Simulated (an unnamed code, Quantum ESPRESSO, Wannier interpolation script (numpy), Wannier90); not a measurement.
# 1 ML V on W(001), 1 substrate layers: Hall conductivities by two programs, part 2 of 2

The same cell of 1 ML V on W(001), 1 substrate layers goes through two programs. Which numbers are robust?

unnamed code, and Quantum ESPRESSO with Wannier90; PBE, plane waves, spinors with spin–orbit coupling; Wannier interpolation.

So far. Step 4 (Berry-phase sums): On the meshes from coarse to fine the spin Hall component z:xy at 300 K reads -0.046, 0.113 and 0.112 (hbar/e) e²/h. The value is small, and the last step changes it by about 8.0e-4. Step 5 (The state with spin–orbit coupling, Quantum ESPRESSO): The run ends ferrimagnetic; some typed moments changed sign, turned or fell under 0.15 μB.

## (7) Overlaps, projections and spin matrices

Level of this step: PBE plane-wave DFT on spinors with spin-orbit coupling, PseudoDojo norm-conserving fully relativistic potentials; Wannier functions (Quantum ESPRESSO).

Overlaps between neighbouring points give spreads and the position operator; the spin matrices serve the spin current.

The input, pw2wan.in:

```
&inputpp
  outdir = './tmp', prefix = 'w', seedname = 'w'
  write_mmn = .true., write_amn = .true., write_spn = .true., spn_formatted = .true.
/
```

The run is started by

```sh
> OMP_NUM_THREADS=1 mpirun -n 2 pw2wannier90.x -in pw2wan.in > pw2wannier90.out
```

Output:

```text
[excerpt: banner, timings and solver notes left out]
[banner, memory and clock lines left out]
     Reading nscf_save data
     ./tmp/w.save/
     IMPORTANT: XC functional enforced from input :
     Exchange-correlation= PBE
                           (   1   4   3   4   0   0   0)
     Any further DFT definition will be discarded
     Please, verify this is what you really want
     Reading collected, re-writing distributed wavefunctions
      Spin CASE ( non-collinear )
  Wannier mode is: standalone
  -----------------
  *** Reading nnkp
  -----------------
[...]
0.000000    0.000000    2.211885  1  1  1    1.000000
[... cut ...]
  *** Compute  A projections
  Number of local k points =       16
  AMN calculated
  ---------------
  *** Compute  M
  ---------------
  Number of local k points =       16
  MMN calculated
  ------------------
  *** Compute  Spin
  ------------------
  Number of local k points =       16
  SPIN calculated
  *** Orbital terms are not computed
  *** SHC terms are not computed
  ----------------
  *** Write bands
  ----------------
  *** Plot info is not printed
  *** Parity info is not printed
  ------------
  *** Stop pp
  ------------
     Internal routines:
     Internal routines:
```

## (8) Wannier90

The subspace is chosen for smoothness across the zone with the frozen states kept; with no localisation steps the functions are the projections of the trial orbitals on that subspace.

The input, w.win:

```
num_wann = 36
num_bands = 160
exclude_bands = 1-16
dis_win_max = 33.52
dis_froz_max = 3.85
dis_num_iter = 100
dis_conv_tol = 1e-7
dis_mix_ratio = 0.8
num_iter = 0
conv_tol = 1e-6
conv_window = 4
num_print_cycles = 50
guiding_centres = true
spinors = true
spn_formatted = true
write_u_matrices = true
begin projections
f=0.000000,0.000000,0.450764:s;p;d
f=0.500000,0.500000,0.549236:s;p;d
end projections
begin unit_cell_cart
ang
 3.16469000 0.00000000 0.00000000
 0.00000000 3.16469000 0.00000000
 0.00000000 0.00000000 15.52917300
end unit_cell_cart
begin atoms_frac
W 0.00000000 0.00000000 0.45076400
V 0.50000000 0.50000000 0.54923600
end atoms_frac
mp_grid = 4 4 1
begin kpoints
 0.0000000000 0.0000000000 0.0000000000
 0.0000000000 0.2500000000 0.0000000000
 0.0000000000 0.5000000000 0.0000000000
 ... (the rest of the uniform mesh)
end kpoints
```

The run is started by

```sh
> OMP_NUM_THREADS=1 mpirun -n 2 wannier90.x w > wannier90.out
```

Output:

```text
[excerpt: banners, tables of k-points and intermediate centres left out]
                                    SYSTEM
                                    ------
                              Lattice Vectors (Ang)
                    a_1     3.164690   0.000000   0.000000
                    a_2     0.000000   3.164690   0.000000
                    a_3     0.000000   0.000000  15.529173
                   Unit Cell Volume:     155.52875  (Ang^3)
                        Reciprocal-Space Vectors (Ang^-1)
                    b_1     1.985403   0.000000   0.000000
[...]
 All done: wannier90 exiting
```

Wannier90's subspace iteration was stopped at its cap, which is common practice; the check of the interpolation is the first test of the model.

Read from the output:

- gauge-invariant spread: 35.67 Å²
- diagonal spread: 0.1134 Å²
- off-diagonal spread: 27.98 Å²
- total spread: 63.77 Å²

Interpolated by postw90 (geninterp) along a path through the zone, the model misses the run's bands near the Fermi energy by 25 meV r.m.s. (173 meV at most).

## (9) Sums over the zone

The same sums are made on Wannier90's model.

A script takes Wannier90's subspace and gauge as they are, with no iterations of its own, and reads the exact spin matrices. Pairs of states closer than 0.02 eV are damped in the spin and orbital sums (the key broadening serves the optics alone). Meshes are rounded to multiples of the Wannier mesh, and the results are averaged over the point group, which imposes its zeros and equalities. The key l_leaves_out drops the listed p shells from the orbital operator. The cell holds 15.5 Å along the normal, vacuum included. Logs give S/cm of that cell; tables and results give the sheet's conductance, and components with a current or field along the normal have no meaning. The axis is that of the majority spin, which the programs print as a positive magnetization.

The input, berry.in:

```
seed = w
model = wannier90
reduce_mesh = true
fermi_energy = 0.85055
temperature = 300
threads = 2
electrons = 11
moments = -0.000 -0.000 -0.797  -0.000 0.000 1.736
meshes = 52 52 1  112 112 1  164 164 1
outer_window = -5.22 33.52
frozen_window = -5.22 3.85
l_leaves_out = 2 5  # p shells of the metals
broadening = 0.2
plane = -0.5 -0.5 -0.0  1 0 0  0 1 0
plane_points = 61
node_window = 0.2
node_mesh = 14
```

The run is started by

```sh
> python berry.py berry.in
```

Output:

```text
Wannier interpolation of Berry-phase quantities

 bands 160, functions 36, k-points 16 (4 4 1), neighbours 6
 states in the outer window: 134 to 159; frozen: 19 to 23
 subspace: Omega_I = 35.6681 A^2 [...]; least singular value of the projections 1.12e-01; [...]; share on the trial orbitals 0.9374
 total spread 63.7664 A^2
   n      centre (A)                     spread (A^2)
   1    0.0000    0.0000    7.0616     2.7699
   2    0.0000    0.0000    7.0554     2.5860
   3    0.0000    0.0000    6.8465     3.6440
   4    0.0000    0.0000    6.7149     3.0652
   5    0.0000    0.0000    6.9169     2.8241
   6    0.0000    0.0000    6.8313     2.6725
[...]
sums are averaged over 8 operations of the point group (4 with time reversal)
 Fermi level of the model for 11 electrons at 300 K: 0.8023 eV (-48 meV from the typed one)
 model ready after 2 s

 anomalous Hall conductivity at the Fermi level (S/cm)
   mesh            T = 0: yz          zx          xy    |  T: yz          zx          xy       seconds   points summed
   52   52    1          0.0         0.0      -132.3  |         0.0         0.0       -36.1       3.2      2704
  112  112    1          0.0         0.0      -149.1  |         0.0         0.0       -37.1       2.3      1920
  164  164    1          0.0         0.0      -129.0  |         0.0         0.0       -36.0       4.4      3696
 mesh 52 52 1: spin Hall z:xy x:yz y:zx      72.7     -11.8    -130.9; orbital     838.1    -212.8     413.2; Nernst   0.000   0.000  -0.073
 mesh 112 112 1: spin Hall z:xy x:yz y:zx      74.4     -12.0    -131.6; orbital     836.7    -212.8     413.4; Nernst   0.000   0.000  -0.154
 mesh 164 164 1: spin Hall z:xy x:yz y:zx      74.0     -12.0    -131.7; orbital     836.8    -212.7     413.3; Nernst   0.000   0.000  -0.178
 largest part removed by the averaging on the shifted mesh 52 52 1 (noise of model and mesh): ahc 0, shc 2, ohc 12

 at the Fermi level, T = 300 K: states below 11.000, density of states 2.692 /eV a cell
 anomalous Nernst conductivity yz zx xy (A/(m K)):     0.000     0.000    -0.178
 plasma energies xx yy zz (eV):    2.575    2.575    0.000
 spin moment of the model (muB):    0.000    0.000    0.892
 orbital moment about the atoms (muB):   0.0000   0.0000  -0.0338
 spin Hall conductivity ((hbar/e) S/cm); rows current, columns field
   x         0.0        0.0        0.0
             0.0        0.0      -12.0
             0.0      131.7        0.0
   y         0.0        0.0       12.0
             0.0        0.0        0.0
          -131.7        0.0        0.0
   z         0.0       74.0        0.0
           -74.0        0.0        0.0
             0.0        0.0        0.0
 orbital (atom-centred) Hall conductivity ((hbar/e) S/cm); rows current, columns field
   x         0.0        0.0        0.0
             0.0        0.0     -212.7
             0.0     -413.3        0.0
   y         0.0        0.0      212.7
             0.0        0.0        0.0
           413.3        0.0        0.0
   z         0.0      836.8        0.0
          -836.8        0.0        0.0
             0.0        0.0        0.0
 Berry curvature dipole D_ab:   0.0000  -0.0082   0.0000   0.0082   0.0000   0.0000   0.0000   0.0000   0.0000

[...]
curvature map on 61 x 61 points: largest |Omega| x y z (A^2)       11.9       11.9      242.3

 touching points of neighbouring bands within 0.2 eV: 0 found (0 s; the search isn't exhaustive)
    k (fractional)              lower band  E-EF (eV)  Chern number

 done after 15 s
```

Elapsed: 16 s, on 2 threads; peak memory 0.24 GiB; 27 s of CPU time.

Counting electrons on the dense mesh moves the Fermi energy by -48 meV from the typed one; the mesh and smearing of the self-consistent run and the miss of the model all enter. All sums of the script use the moved value.

The model follows the run's bands within 1.5 eV of the Fermi energy to 25 meV r.m.s. and 173 meV at worst, inside the 50 and 400 meV that were set as limits.

On the meshes from coarse to fine the Hall conductance at 300 K reads -0.145, -0.149 and -0.144 e²/h. The last step changes it by about 3 %.

On the meshes from coarse to fine the spin Hall component z:xy at 300 K reads 0.291, 0.298 and 0.297 (hbar/e) e²/h. The last step changes it by under 1 %, so at the Fermi energy the sum has settled for this model.

## (10) The two chains compared

Potentials: norm-conserving in the unnamed code, norm-conserving in Quantum ESPRESSO (the same PseudoDojo files). Cutoffs 910 and 966 eV, self-consistent meshes 7×7×1 and 7×7×1, smearing 0.05 and 0.05 eV.

```
                                              quantity  unnamed  Quantum ESPRESSO
                          Hall conductivity, xy (e²/h)   -0.257            -0.144
                spin Hall conductivity ((hbar/e) e²/h)    0.112             0.297
miss along the path near the Fermi energy, r.m.s. (eV)  0.03080            0.0252
```

The runs together. Anomalous Hall conductivity against shift of the Fermi energy, zero at the neutral filling:

```
shift of the Fermi energy (eV)  unnamed (e²/h)  Quantum ESPRESSO (e²/h)
                         -1.50          0.201                    0.231
                         -1.35          0.303                    0.602
                         -1.20         -0.177                    0.176
                         -1.05          0.251                    0.184
                         -0.95          0.922                    0.643
                         -0.80          -1.14                   -0.835
                         -0.65         -0.974                   -0.965
                         -0.50          0.937                     1.05
                         -0.35         -0.361                   -0.556
                         -0.20         -0.332                   -0.003
                         -0.05         -0.033                   -0.041
                          0.00         -0.257                   -0.144
                          0.05          0.013                   -0.106
                          0.20          0.744                    0.209
                          0.35          0.942                    0.277
                          0.50           1.58                     1.49
                          0.65           1.87                     1.62
                          0.80          0.229                    0.026
                          0.95          0.146                    0.414
                          1.05         -0.076                   -0.603
                          1.20         -0.728                    -1.05
                          1.35         -0.063                   -0.056
                          1.50          0.291                    0.479
```

## (11) By hand

The log gives -36.0 S/cm for a cell 15.53 Å high. A sheet's conductance is that value times the height: -36.0 S/cm × 15.53×10⁻⁸ cm = -0.560×10⁻⁵ S. One quantum is e²/h = 3.874×10⁻⁵ S, so the sheet carries -0.144 e²/h, whatever the vacuum.

## (12) Results

```json
{
 "Hall conductivity, xy, the unnamed code": "-0.257 e²/h",
 "Hall conductivity, xy, Quantum ESPRESSO": "-0.144 e²/h",
 "spin Hall conductivity, the unnamed code": "0.112 (hbar/e) e²/h",
 "spin Hall conductivity, Quantum ESPRESSO": "0.297 (hbar/e) e²/h"
}
```

**Reading.** The Hall conductivities, -0.257 and -0.144, differ by 44 % of the larger, more than the last mesh step of either sum. The cause can lie in the models or in the self-consistent states themselves; these runs don't tell which. The spin Hall conductivities, 0.112 and 0.297, differ by 62 % of the larger, more than the last mesh step of either sum. The cause can lie in the models or in the self-consistent states themselves; these runs don't tell which. In doubt for the unnamed code: the Hall value (the coarsest mesh lies far off, so two meshes alone agree) and the spin Hall value (the coarsest mesh lies far off, so two meshes alone agree; on a common mesh the model from a second program gives 0.297 against 0.112 for one component). A shift of the Fermi energy by ±0.1 eV moves the largest component of the unnamed-code model between -0.257 and 0.194 e²/h, so doping, disorder or another functional can change it much. In doubt for Quantum ESPRESSO: the spin Hall value (on a common mesh the model from a second program gives 0.112 against 0.297 for one component). Over the scan the two curves (xy) lie furthest apart at a shift of 0.30 eV (1.15 against -0.2), which is 49 % of the larger curve's peak. Both models are summed by one script on like meshes, so this tests the states and the Wannier functions, not the sum. The spin operators differ too: projected for the unnamed code, exact for Quantum ESPRESSO. The self-consistent runs give net moments of 0.89 and 0.90 μB a cell. In the results only the spin Hall component with the spin along the moments is given; where spin–orbit splittings are small, it also hangs on the damping of close pairs (0.02 eV here). Only the intrinsic part is computed; wherever there are carriers, scattering adds side-jump and skew parts of either sign. The typed pattern was not held in full, so the values belong to the state that it reached, which need be neither the lowest nor the measured one. The atoms were not relaxed.

[Logs and program files are shortened in this print: banners, set-up blocks, solver, clock and traceback lines can be left out without a mark of their own.]

[Logs are printed without paths, hosts, clocks, repeated set-up lines and the standing remarks that a program may print on its own settings, such as how far it seeks lower states.]

[Hosts, paths, dates, database ids (printed as entryN), source tags and the programs' standing remarks are cut or masked in the printed files.]

[Where a cell is said to come from a database of computed structures, the database is the Materials Project.]

[Lattice constants of own cells that a recipe calls measured were typed without a cited source.]

[This study's Quantum ESPRESSO runs used version 7.5.]
